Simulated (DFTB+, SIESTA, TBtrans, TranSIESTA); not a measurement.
# Transport through tetrafluorobenzenedithiolate between two Ag chains (relaxed at zero bias, lead layers held)

Which level of theory is enough for the transmission of tetrafluorobenzenedithiolate between two Ag chains (relaxed at zero bias, lead layers held)? The current runs along the third cell vector; the first and last atoms are layers of the leads.

Calculated with SIESTA 5.4.2, TranSIESTA 5.4.2, TBtrans 5.4.2, DFTB+ 25.1 and DFTB+ 25.1, with a numpy script; PBE, numerical atomic orbitals (DZP), PseudoDojo norm-conserving files converted to PSML; other levels are named step by step, in the first sound run; inputs show where later runs differ.

This is a report of a sequence of runs, with most program output left out.

### 1. Set-up

The cell holds 22 atoms: 10 Ag, 2 S, 6 C and 4 F. Its edges and angles: a = 15.085 Å, b = 9.000 Å, c = 33.359 Å, α = 90.0°, β = 90.0°, γ = 90.0°. Regions: left electrode layer, 3 atoms (3 Ag); scattering region, 16 atoms (4 Ag, 2 S, 6 C and 4 F); right electrode layer, 3 atoms (3 Ag). Vacuum lies along a and b. The structure's axis is c.

### 2. Relaxation with the leads held

Contact distances set the coupling to the leads, so they are relaxed before any transport step; the lead layers are held so that they stay copies of the electrode cell.

Contents of RELAX.fdf:

```
SystemLabel RELAX
NumberOfAtoms 22
NumberOfSpecies 4
%block ChemicalSpeciesLabel
  1 47 Ag
  2 16 S
  3 6 C
  4 9 F
%endblock ChemicalSpeciesLabel
LatticeConstant 1.0 Ang
%block LatticeVectors
  15.084560 0.000000 0.000000
  0.000000 9.000000 0.000000
  0.000000 0.000000 33.358715
%endblock LatticeVectors
AtomicCoordinatesFormat Ang
%block AtomicCoordinatesAndAtomicSpecies
  7.542280 4.500000 1.330000 1
  7.542280 4.500000 3.990000 1
  7.542280 4.500000 6.650000 1
  7.542280 4.500000 9.310000 1
  7.542280 4.500000 11.970000 1
  9.457467 4.499999 13.481840 2
  9.460143 4.500003 15.263810 3
  7.089583 4.499999 15.330899 4
  11.834560 4.500000 15.335934 4
  10.657868 4.500002 15.981397 3
  8.263627 4.500004 15.982136 3
  8.263626 4.500007 17.376580 3
  10.657868 4.500005 17.377318 3
  11.834560 4.500007 18.022782 4
  7.089583 4.500006 18.027816 4
  9.460143 4.500008 18.094906 3
  9.457468 4.500011 19.876877 2
  7.542280 4.500000 21.388715 1
  7.542280 4.500000 24.048715 1
  7.542280 4.500000 26.708715 1
  7.542280 4.500000 29.368715 1
  7.542280 4.500000 32.028715 1
%endblock AtomicCoordinatesAndAtomicSpecies
XC.Functional GGA
XC.Authors PBE
PAO.BasisSize DZP
PAO.EnergyShift 0.01 Ry
PAO.SplitNorm 0.15
Mesh.Cutoff 300 Ry
ElectronicTemperature 800 K
Spin non-polarized
MaxSCFIterations 100
SCF.MustConverge false
SCF.DM.Tolerance 0.0002
SCF.H.Tolerance 0.002 eV
SCF.Mixer.Method Pulay
SCF.Mixer.Weight 0.1
SCF.Mixer.History 10
WriteMullikenPop 1
%block kgrid.MonkhorstPack
  1 0 0 0.0
  0 1 0 0.0
  0 0 3 0.0
%endblock kgrid.MonkhorstPack
MD.TypeOfRun Broyden
MD.Steps 40
MD.MaxForceTol 0.05 eV/Ang
MD.MaxDispl 0.15 Ang
Geometry.Must.Converge false
WriteForces true
WriteMDXmol true
%block Geometry.Constraints
  atom [1 -- 3]
  atom [20 -- 22]
%endblock Geometry.Constraints
```

Command:

```console
OMP_NUM_THREADS=1 mpirun -n 2 siesta RELAX.fdf > relax.out
```

Elapsed: 4.4 min, on 2 MPI ranks of AMD EPYC 9R45, shared host; peak memory 1.2 GiB.

Relaxation path:

| step | energy less that of the first step (eV) |
| --- | --- |
| 1 | 0.0000 |
| 2 | -0.1472 |
| 3 | -0.2265 |
| 4 | -0.2503 |
| 5 | -0.2694 |
| 6 | -0.3033 |
| 7 | -0.3173 |
| 8 | -0.3705 |
| 9 | -0.3858 |
| 10 | -0.3893 |
| 11 | -0.3962 |
| 12 | -0.4016 |
| 13 | -0.4026 |
| 14 | -0.4033 |
| 15 | -0.4067 |

The atoms that moved most (Å):

| atom | dx | dy | dz | length |
| --- | --- | --- | --- | --- |
| Ag18 | 0.204 | 0.000 | -0.033 | 0.207 |
| Ag5 | 0.204 | 0.000 | 0.033 | 0.207 |
| S6 | 0.133 | 0.000 | -0.001 | 0.133 |
| S17 | 0.133 | 0.000 | 0.001 | 0.133 |
| F8 | -0.091 | 0.000 | -0.016 | 0.092 |
| F15 | -0.091 | 0.000 | 0.016 | 0.092 |
| C16 | -0.067 | 0.000 | 0.059 | 0.089 |
| C7 | -0.067 | 0.000 | -0.059 | 0.089 |

Final coordinates:

```cif
data_structure
_symmetry_space_group_name_H-M 'P 1'
_symmetry_Int_Tables_number 1
_cell_length_a 15.0846
_cell_length_b 9.0000
_cell_length_c 33.3587
_cell_angle_alpha 90.000
_cell_angle_beta 90.000
_cell_angle_gamma 90.000
_cell_volume 4528.81
loop_
_atom_site_label
_atom_site_type_symbol
_atom_site_fract_x
_atom_site_fract_y
_atom_site_fract_z
_atom_site_occupancy
Ag1 Ag 0.50000 0.50000 0.03987 1
Ag2 Ag 0.50000 0.50000 0.11961 1
Ag3 Ag 0.50000 0.50000 0.19935 1
Ag4 Ag 0.50181 0.50000 0.27922 1
Ag5 Ag 0.51356 0.50000 0.35983 1
S6 S 0.63578 0.50000 0.40412 1
C7 C 0.62272 0.50000 0.45580 1
F8 F 0.46399 0.50000 0.45910 1
F9 F 0.78144 0.50000 0.45969 1
C10 C 0.70305 0.50000 0.47905 1
C11 C 0.54234 0.50000 0.47886 1
C12 C 0.54234 0.50000 0.52114 1
C13 C 0.70305 0.50000 0.52095 1
F14 F 0.78144 0.50000 0.54031 1
F15 F 0.46399 0.50000 0.54090 1
C16 C 0.62272 0.50000 0.54420 1
S17 S 0.63578 0.50000 0.59588 1
Ag18 Ag 0.51356 0.50000 0.64017 1
Ag19 Ag 0.50181 0.50000 0.72078 1
Ag20 Ag 0.50000 0.50000 0.80065 1
Ag21 Ag 0.50000 0.50000 0.88039 1
Ag22 Ag 0.50000 0.50000 0.96013 1
```

Numbers from this step:

```
free energy                            : -46406.3247 eV
Fermi energy                           : -4.312 eV
orbitals                               : 346
largest force component on a free atom : 0.04105 eV/Å
geometry steps                         : 16
```

The path lists 15 of the run's 16 geometries; the energy of the last one is missing from the table. From the first geometry to the last the energy changes by -0.408 eV.

### 3. One principal layer of the lead

This step: PBE, numerical atomic orbitals (DZP), PseudoDojo norm-conserving files converted to PSML; periodic bulk run (SIESTA 5.4.2).

System of this step: principal layer of the lead. The cell holds 3 atoms: 3 Ag. Cell: a = 15.085 Å, b = 9.000 Å, c = 7.980 Å, α = 90.0°, β = 90.0°, γ = 90.0°. Vacuum lies along a and b. The structure's axis is c.

First the electrode alone: a periodic run of one principal layer, saved for the self-energies. Its Fermi level is the reference for all that follows.

Contents of ELEC.fdf:

```
SystemLabel ELEC
NumberOfAtoms 3
NumberOfSpecies 4
%block ChemicalSpeciesLabel
  1 47 Ag
  2 16 S
  3 6 C
  4 9 F
%endblock ChemicalSpeciesLabel
LatticeConstant 1.0 Ang
%block LatticeVectors
  15.084560 0.000000 0.000000
  0.000000 9.000000 0.000000
  0.000000 0.000000 7.980000
%endblock LatticeVectors
AtomicCoordinatesFormat Ang
%block AtomicCoordinatesAndAtomicSpecies
  7.542280 4.500000 1.330000 1
  7.542280 4.500000 3.990000 1
  7.542280 4.500000 6.650000 1
%endblock AtomicCoordinatesAndAtomicSpecies
XC.Functional GGA
XC.Authors PBE
PAO.BasisSize DZP
PAO.EnergyShift 0.01 Ry
PAO.SplitNorm 0.15
Mesh.Cutoff 300 Ry
ElectronicTemperature 300 K
Spin non-polarized
MaxSCFIterations 200
SCF.MustConverge true
SCF.DM.Tolerance 0.0001
SCF.H.Tolerance 0.001 eV
SCF.Mixer.Method Pulay
SCF.Mixer.Weight 0.1
SCF.Mixer.History 10
WriteMullikenPop 1
%block kgrid.MonkhorstPack
  1 0 0 0.0
  0 1 0 0.0
  0 0 38 0.0
%endblock kgrid.MonkhorstPack
Diag.ParallelOverK true
TS.HS.Save true
TS.DE.Save true
```

Command:

```console
OMP_NUM_THREADS=1 mpirun -n 2 siesta ELEC.fdf > dzp.lead.out
```

The job ended after 6.7 s (2 MPI ranks; peak memory 0.57 GiB).

This step gave:

| Item | Value |
| --- | --- |
| free energy | -12644.3609 eV |
| Fermi energy | -4.189 eV |
| orbitals | 57 |
| largest coupling past the next principal layer | 0 eV |

SIESTA lists orbital radii in bohr. The longest on the lead's atoms, 6.90 bohr, is 3.65 Å, so two such orbitals overlap up to 7.30 Å; the nearest atoms of layers two apart are 10.64 Å apart. The projectors of the pseudopotentials let the Hamiltonian reach a little farther than the overlap.

A principal layer may touch only the next one. The stored Hamiltonian has no element past the next layer.

### 4. Self-consistent junction, 0 V, case PBE, DZP

This step: PBE, numerical atomic orbitals (DZP), PseudoDojo norm-conserving files converted to PSML; open system by non-equilibrium Green functions (TranSIESTA 5.4.2).

System of this step: tetrafluorobenzenedithiolate between two Ag chains as built, then relaxed. The cell holds 22 atoms: 10 Ag, 2 S, 6 C and 4 F. Cell: a = 15.085 Å, b = 9.000 Å, c = 33.359 Å, α = 90.0°, β = 90.0°, γ = 90.0°. Regions: left electrode layer, 3 atoms (3 Ag); scattering region, 16 atoms (4 Ag, 2 S, 6 C and 4 F); right electrode layer, 3 atoms (3 Ag). Vacuum lies along a and b. The structure's axis is c.

Now the junction itself. A periodic cycle gives a start, then the density is found from Green functions with open boundaries, summed on a complex contour that starts below the deepest valence shell.

Contents of DEV.fdf:

```
SystemLabel DEV
NumberOfAtoms 22
NumberOfSpecies 4
%block ChemicalSpeciesLabel
  1 47 Ag
  2 16 S
  3 6 C
  4 9 F
%endblock ChemicalSpeciesLabel
LatticeConstant 1.0 Ang
%block LatticeVectors
  15.084560 0.000000 0.000000
  0.000000 9.000000 0.000000
  0.000000 0.000000 33.358715
%endblock LatticeVectors
AtomicCoordinatesFormat Ang
%block AtomicCoordinatesAndAtomicSpecies
  7.542280 4.500000 1.330000 1
  7.542280 4.500000 3.990000 1
  7.542280 4.500000 6.650000 1
  7.569608 4.500000 9.314501 1
  7.746761 4.500000 12.003470 1
  9.590463 4.499998 13.481022 2
  9.393384 4.500001 15.205035 3
  6.999081 4.500002 15.315073 4
  11.787656 4.500002 15.334507 4
  10.605246 4.500003 15.980367 3
  8.180975 4.500003 15.974087 3
  8.180979 4.500005 17.384635 3
  10.605245 4.500005 17.378355 3
  11.787655 4.500007 18.024214 4
  6.999082 4.500007 18.043648 4
  9.393382 4.500007 18.153684 3
  9.590447 4.500013 19.877693 2
  7.746775 4.500002 21.355240 1
  7.569609 4.499999 24.044217 1
  7.542280 4.500000 26.708715 1
  7.542280 4.500000 29.368715 1
  7.542280 4.500000 32.028715 1
%endblock AtomicCoordinatesAndAtomicSpecies
XC.Functional GGA
XC.Authors PBE
PAO.BasisSize DZP
PAO.EnergyShift 0.01 Ry
PAO.SplitNorm 0.15
Mesh.Cutoff 300 Ry
ElectronicTemperature 300 K
Spin non-polarized
MaxSCFIterations 200
SCF.MustConverge true
SCF.DM.Tolerance 0.002
SCF.H.Tolerance 0.03 eV
TS.SCF.DM.Tolerance 0.0001
TS.SCF.H.Tolerance 2.205e-04 Ry
SCF.Mixer.Method Pulay
SCF.Mixer.Weight 0.1
SCF.Mixer.History 10
WriteMullikenPop 1
%block kgrid.MonkhorstPack
  1 0 0 0.0
  0 1 0 0.0
  0 0 5 0.0
%endblock kgrid.MonkhorstPack
%block TS.Elecs
  Left
  Right
%endblock TS.Elecs
%block TS.Elec.Left
  HS ELEC.TSHS
  DM-init bulk
  chemical-potential Left
  semi-inf-direction -A3
  electrode-position 1
  bulk true
  Eta 0.0001 eV
  Out-of-core true
  tbt.Out-of-core false
%endblock TS.Elec.Left
%block TS.Elec.Right
  HS ELEC.TSHS
  DM-init bulk
  chemical-potential Right
  semi-inf-direction +A3
  electrode-position end -1
  bulk true
  Eta 0.0001 eV
  Out-of-core true
  tbt.Out-of-core false
%endblock TS.Elec.Right
%block TS.ChemPots
  Left
  Right
%endblock TS.ChemPots
%block TS.ChemPot.Left
  mu V/2
  contour.eq
    begin
      C-Left
      T-Left
    end
%endblock TS.ChemPot.Left
%block TS.Contour.C-Left
  part circle
  from -110.0 eV + V/2 to -10 kT + V/2
  points 40
  method g-legendre
%endblock TS.Contour.C-Left
%block TS.Contour.T-Left
  part tail
  from prev to inf
  points 10
  method g-fermi
%endblock TS.Contour.T-Left
%block TS.ChemPot.Right
  mu -V/2
  contour.eq
    begin
      C-Right
      T-Right
    end
%endblock TS.ChemPot.Right
%block TS.Contour.C-Right
  part circle
  from -110.0 eV - V/2 to -10 kT - V/2
  points 40
  method g-legendre
%endblock TS.Contour.C-Right
%block TS.Contour.T-Right
  part tail
  from prev to inf
  points 10
  method g-fermi
%endblock TS.Contour.T-Right
TS.Elecs.Neglect.Principal true
TS.Contours.Eq.Pole 2.5 eV
%block TS.Contours.nEq
  neq
%endblock TS.Contours.nEq
%block TS.Contour.nEq.neq
  part line
  from -|V|/2 - 5 kT to |V|/2 + 5 kT
  delta 0.02 eV
  method mid-rule
%endblock TS.Contour.nEq.neq
SaveElectrostaticPotential true
DM.UseSaveDM true
SolutionMethod transiesta
TS.Voltage 0 eV
TS.SCF.dQ.Converge false
TS.Contours.nEq.Eta 0.005 eV
```

Command:

```console
OMP_NUM_THREADS=1 mpirun -n 2 siesta DEV.fdf > dzp.scf0.out
```

It took 55 s on 2 MPI ranks; peak memory 1.2 GiB.

This step gave:

| Item | Value |
| --- | --- |
| orbitals | 346 |
| excess charge of the open region | 0.0507 e |

The open region is not held to a fixed charge; it ends 0.051 electron over neutrality, which can shift levels.

### 5. Transmission at zero bias, case PBE, DZP

This step: PBE, numerical atomic orbitals (DZP), PseudoDojo norm-conserving files converted to PSML; open system by non-equilibrium Green functions (TBtrans 5.4.2).

With the Hamiltonian fixed, the transmission follows on an energy grid along the real axis; no further self-consistency is needed.

Contents of TBT.fdf:

```
TS.Voltage 0 eV
%block TBT.k
  1 0 0 0.0
  0 1 0 0.0
  0 0 1 0.0
%endblock TBT.k
%block TBT.Contour.line
  from -2.0125 eV to 2.0125 eV
  delta 0.025 eV
  method mid-rule
%endblock TBT.Contour.line
TBT.T.Bulk true
TBT.DOS.Gf true
TBT.T.Eig 3
TBT.Elecs.Eta 0.0001 eV
TBT.DOS.A true
TBT.Current.Orb true
%include DEV.fdf
```

Command:

```console
OMP_NUM_THREADS=1 mpirun -n 2 tbtrans TBT.fdf > dzp.tbt0.out
```

Wall time 1.8 s (2 MPI ranks); peak memory 0.24 GiB.

Numbers from this step:

| Quantity | Value |
| --- | --- |
| transmission at the Fermi level | 2.68e-4 |
| open channels of the lead | 0.9997 |
| conductance | 2.68e-4 G₀ |
| thermopower | 2.695 μV/K |

One spin; set to 0 where a lead has no channel. Transmission against energy, zero at the Fermi level:

| energy (eV) | transmission |
| --- | --- |
| -2.000 | 0.0160 |
| -1.800 | 0.0168 |
| -1.600 | 3.5e-5 |
| -1.400 | 0 |
| -1.200 | 0 |
| -1.000 | 2.5e-4 |
| -0.800 | 2.9e-4 |
| -0.600 | 3.0e-4 |
| -0.400 | 3.0e-4 |
| -0.200 | 2.9e-4 |
| 0.000 | 2.7e-4 |
| 0.200 | 2.5e-4 |
| 0.400 | 2.4e-4 |
| 0.600 | 2.3e-4 |
| 0.800 | 2.3e-4 |
| 1.000 | 2.4e-4 |
| 1.200 | 2.5e-4 |
| 1.400 | 2.6e-4 |
| 1.600 | 2.7e-4 |
| 1.800 | 2.8e-4 |
| 2.000 | 2.8e-4 |

Mulliken DOS an atom, one spin over height of the atomic layer and energy from the Fermi level.

log10 of the mean of each cell in states/eV. Values, 12 rows by 10 columns:
```
-1.2 -0.9 -1.7 -3.0 -2.9 -2.9 -3.0 -1.7 -0.9 -1.2
-1.3 -0.9 -1.6 -2.9 -2.9 -2.9 -2.9 -1.6 -0.9 -1.3
-1.3 -0.8 -1.5 -2.9 -2.8 -2.8 -2.9 -1.5 -0.8 -1.3
-1.2 -0.8 -1.4 -2.8 -2.8 -2.8 -2.8 -1.4 -0.8 -1.2
-1.0 -0.7 -1.3 -2.8 -2.7 -2.7 -2.8 -1.3 -0.7 -1.0
-0.7 -0.7 -1.2 -2.7 -2.6 -2.6 -2.7 -1.2 -0.7 -0.7
-0.4 -0.7 -1.1 -2.7 -2.5 -2.5 -2.7 -1.1 -0.7 -0.4
-0.3 -0.9 -1.0 -2.7 -2.5 -2.5 -2.7 -1.0 -0.9 -0.3
-0.4 -1.3 -1.1 -2.9 -2.6 -2.6 -2.9 -1.1 -1.3 -0.4
-1.5 -1.5 -1.0 -1.4 -0.8 -0.8 -1.4 -1.0 -1.5 -1.5
-0.3 -1.0 -1.8 -3.0 -3.0 -3.0 -3.0 -1.8 -1.0 -0.3
 0.4 -0.4 -0.9 -2.2 -2.1 -2.1 -2.2 -0.9 -0.4  0.4
```
Columns: height of the atomic layer (Å) from 9.31 to 24.0 (not evenly spaced); rows upwards: energy from the Fermi level (eV) from -2 to 2.

One spin. The open channels of the lead by energy, zero at the Fermi level:

| energy (eV) | open channels of the lead |
| --- | --- |
| -2.000 | 3.00 |
| -1.800 | 3.00 |
| -1.600 | 0.999 |
| -1.400 | 7.3e-8 |
| -1.200 | 1.5e-8 |
| -1.000 | 0.999 |
| -0.800 | 0.999 |
| -0.600 | 0.999 |
| -0.400 | 1.000 |
| -0.200 | 1.000 |
| 0.000 | 1.000 |
| 0.200 | 1.000 |
| 0.400 | 1.000 |
| 0.600 | 1.000 |
| 0.800 | 1.000 |
| 1.000 | 1.000 |
| 1.200 | 1.000 |
| 1.400 | 1.000 |
| 1.600 | 1.000 |
| 1.800 | 1.000 |
| 2.000 | 1.000 |

The density of states, device has structure finer than the step of the table below, so its rows give means over 0.1 eV, whole bins alone (the curve runs from -2 to 2 eV). Peaks (eV: height): -1.23: 1.00, -1.10: 8.13, -0.45: 1.56.

One spin; device region. The density of states, device by energy, zero at the Fermi level; means over each step:

| energy (eV) | density of states, device (states/eV) |
| --- | --- |
| -1.9 | 5.69 |
| -1.8 | 5.40 |
| -1.7 | 4.41 |
| -1.6 | 1.90 |
| -1.5 | 0.793 |
| -1.4 | 0.0206 |
| -1.3 | 0.0552 |
| -1.2 | 0.253 |
| -1.1 | 2.17 |
| -1.0 | 0.606 |
| -0.9 | 0.880 |
| -0.8 | 1.12 |
| -0.7 | 1.31 |
| -0.6 | 1.46 |
| -0.5 | 1.54 |
| -0.4 | 1.55 |
| -0.3 | 1.50 |
| -0.2 | 1.40 |
| -0.1 | 1.28 |
| 0.0 | 1.17 |
| 0.1 | 1.04 |
| 0.2 | 0.931 |
| 0.3 | 0.836 |
| 0.4 | 0.756 |
| 0.5 | 0.688 |
| 0.6 | 0.633 |
| 0.7 | 0.587 |
| 0.8 | 0.550 |
| 0.9 | 0.520 |
| 1.0 | 0.496 |
| 1.1 | 0.477 |
| 1.2 | 0.463 |
| 1.3 | 0.451 |
| 1.4 | 0.442 |
| 1.5 | 0.435 |
| 1.6 | 0.430 |
| 1.7 | 0.427 |
| 1.8 | 0.424 |
| 1.9 | 0.422 |

Eigenchannel transmission against energy, zero at the Fermi level:

| energy (eV) | channel 1 | channel 2 | channel 3 |
| --- | --- | --- | --- |
| -2.000 | 0.0151 | 8.9e-4 | 4.7e-5 |
| -1.800 | 0.0163 | 4.0e-4 | 1.0e-4 |
| -1.600 | 3.5e-5 | 7.2e-9 | 4.5e-10 |
| -1.400 | 1.9e-9 | 7.7e-11 | 4.8e-13 |
| -1.200 | 2.6e-10 | 6.9e-11 | 9.3e-15 |
| -1.000 | 2.5e-4 | 2.1e-12 | 1.0e-15 |
| -0.800 | 2.9e-4 | 2.1e-13 | 3.0e-16 |
| -0.600 | 3.0e-4 | 6.7e-14 | 1.6e-16 |
| -0.400 | 3.0e-4 | 4.4e-14 | 1.1e-16 |
| -0.200 | 2.9e-4 | 7.3e-14 | 9.4e-17 |
| 0.000 | 2.7e-4 | 7.5e-12 | 8.2e-17 |
| 0.200 | 2.5e-4 | 1.7e-14 | 7.4e-17 |
| 0.400 | 2.4e-4 | 3.2e-15 | 6.9e-17 |
| 0.600 | 2.3e-4 | 1.2e-15 | 6.5e-17 |
| 0.800 | 2.3e-4 | 6.7e-16 | 5.9e-17 |
| 1.000 | 2.4e-4 | 4.8e-16 | 5.7e-17 |
| 1.200 | 2.5e-4 | 4.3e-16 | 5.3e-17 |
| 1.400 | 2.6e-4 | 4.6e-16 | 5.3e-17 |
| 1.600 | 2.7e-4 | 6.0e-16 | 5.1e-17 |
| 1.800 | 2.8e-4 | 9.4e-16 | 5.8e-17 |
| 2.000 | 2.8e-4 | 1.8e-15 | 9.1e-17 |

The conductance is 2.7e-4 G0. At the Fermi level one eigenchannel carries it, with T = 2.7e-4. The thermopower is positive, since T(E) falls through the Fermi level. By hand: With G0 = 2e²/h = 77.48 µS, G = 2.7e-4 × 77.48 µS = 0.0207 µS, a resistance of 48.2 MΩ. Mott's formula S = −(π²k²T/3e) d ln T/dE has the factor 7.33 µV/K × eV at 300 K; T(−0.05 eV) = 2.73e-4 and T(+0.05 eV) = 2.63e-4 give a slope of -0.372 per eV and S ≈ 2.72 µV/K, against 2.69 from the full integral.

### 6. Self-consistent junction, 0 V, case basis SZP

This step: PBE, numerical atomic orbitals (SZP), PseudoDojo norm-conserving files converted to PSML; open system by non-equilibrium Green functions (TranSIESTA 5.4.2).

Changed here: basis SZP. A smaller basis is cheaper as a rule and a larger one more complete; the conductance shows what that is worth. The electrode was run again at this level first.

Changes to DEV.fdf since step 4:

```diff
@@ -42,3 +42,3 @@
 XC.Authors PBE
-PAO.BasisSize DZP
+PAO.BasisSize SZP
 PAO.EnergyShift 0.01 Ry
```

Command:

```console
OMP_NUM_THREADS=1 mpirun -n 2 siesta DEV.fdf > szp.scf0.out
```

Wall time 61 s (2 MPI ranks); peak memory 1.1 GiB.

This step gave:

| Quantity | Value |
| --- | --- |
| orbitals | 238 |
| excess charge of the open region | 0.0996 e |

The open region is not held to a fixed charge; it ends 0.100 electron over neutrality, which can shift levels. The largest force on an atom between the electrode layers and over 3 Å from them is 1.8 eV/Å.

### 7. T(E) at 0 V, case basis SZP

This step: PBE, numerical atomic orbitals (SZP), PseudoDojo norm-conserving files converted to PSML; open system by non-equilibrium Green functions (TBtrans 5.4.2).

TBT.fdf is that of step 5.

Command:

```console
OMP_NUM_THREADS=1 mpirun -n 2 tbtrans TBT.fdf > szp.tbt0.out
```

Elapsed: 1.2 s, on 2 MPI ranks; peak memory 0.24 GiB.

One spin; set to 0 where a lead has no channel. Table of transmission by energy, zero at the Fermi level:

| energy (eV) | transmission |
| --- | --- |
| -2.000 | 0.00637 |
| -1.800 | 0.0119 |
| -1.600 | 0.0266 |
| -1.400 | 0.0776 |
| -1.300 | 0.913 |
| -1.200 | 0.359 |
| -1.175 | 0.962 |
| -1.000 | 0 |
| -0.800 | 2.7e-4 |
| -0.600 | 4.2e-4 |
| -0.400 | 5.3e-4 |
| -0.200 | 5.5e-4 |
| 0.000 | 4.9e-4 |
| 0.200 | 4.2e-4 |
| 0.400 | 3.7e-4 |
| 0.600 | 3.3e-4 |
| 0.800 | 3.1e-4 |
| 1.000 | 3.0e-4 |
| 1.200 | 2.9e-4 |
| 1.400 | 2.9e-4 |
| 1.600 | 2.9e-4 |
| 1.800 | 2.8e-4 |
| 2.000 | 2.7e-4 |

The conductance is 4.9e-4 G0, 1.8 times that of the case PBE, DZP. At the Fermi level one eigenchannel carries it, with T = 4.9e-4. The thermopower is positive, since T(E) falls through the Fermi level. By hand: Mott's formula S = −(π²k²T/3e) d ln T/dE has the factor 7.33 µV/K × eV at 300 K; T(−0.05 eV) = 5.10e-4 and T(+0.05 eV) = 4.74e-4 give a slope of -0.717 per eV and S ≈ 5.26 µV/K, against 5.15 from the full integral.

[end of part 1 of 2]

[Logs are printed without paths, hosts, clocks, repeated set-up lines and the standing remarks that a program may print on its own settings, such as how far it seeks lower states.]

[Hosts, paths, dates, database ids (printed as entryN), source tags and the programs' standing remarks are cut or masked in the printed files.]
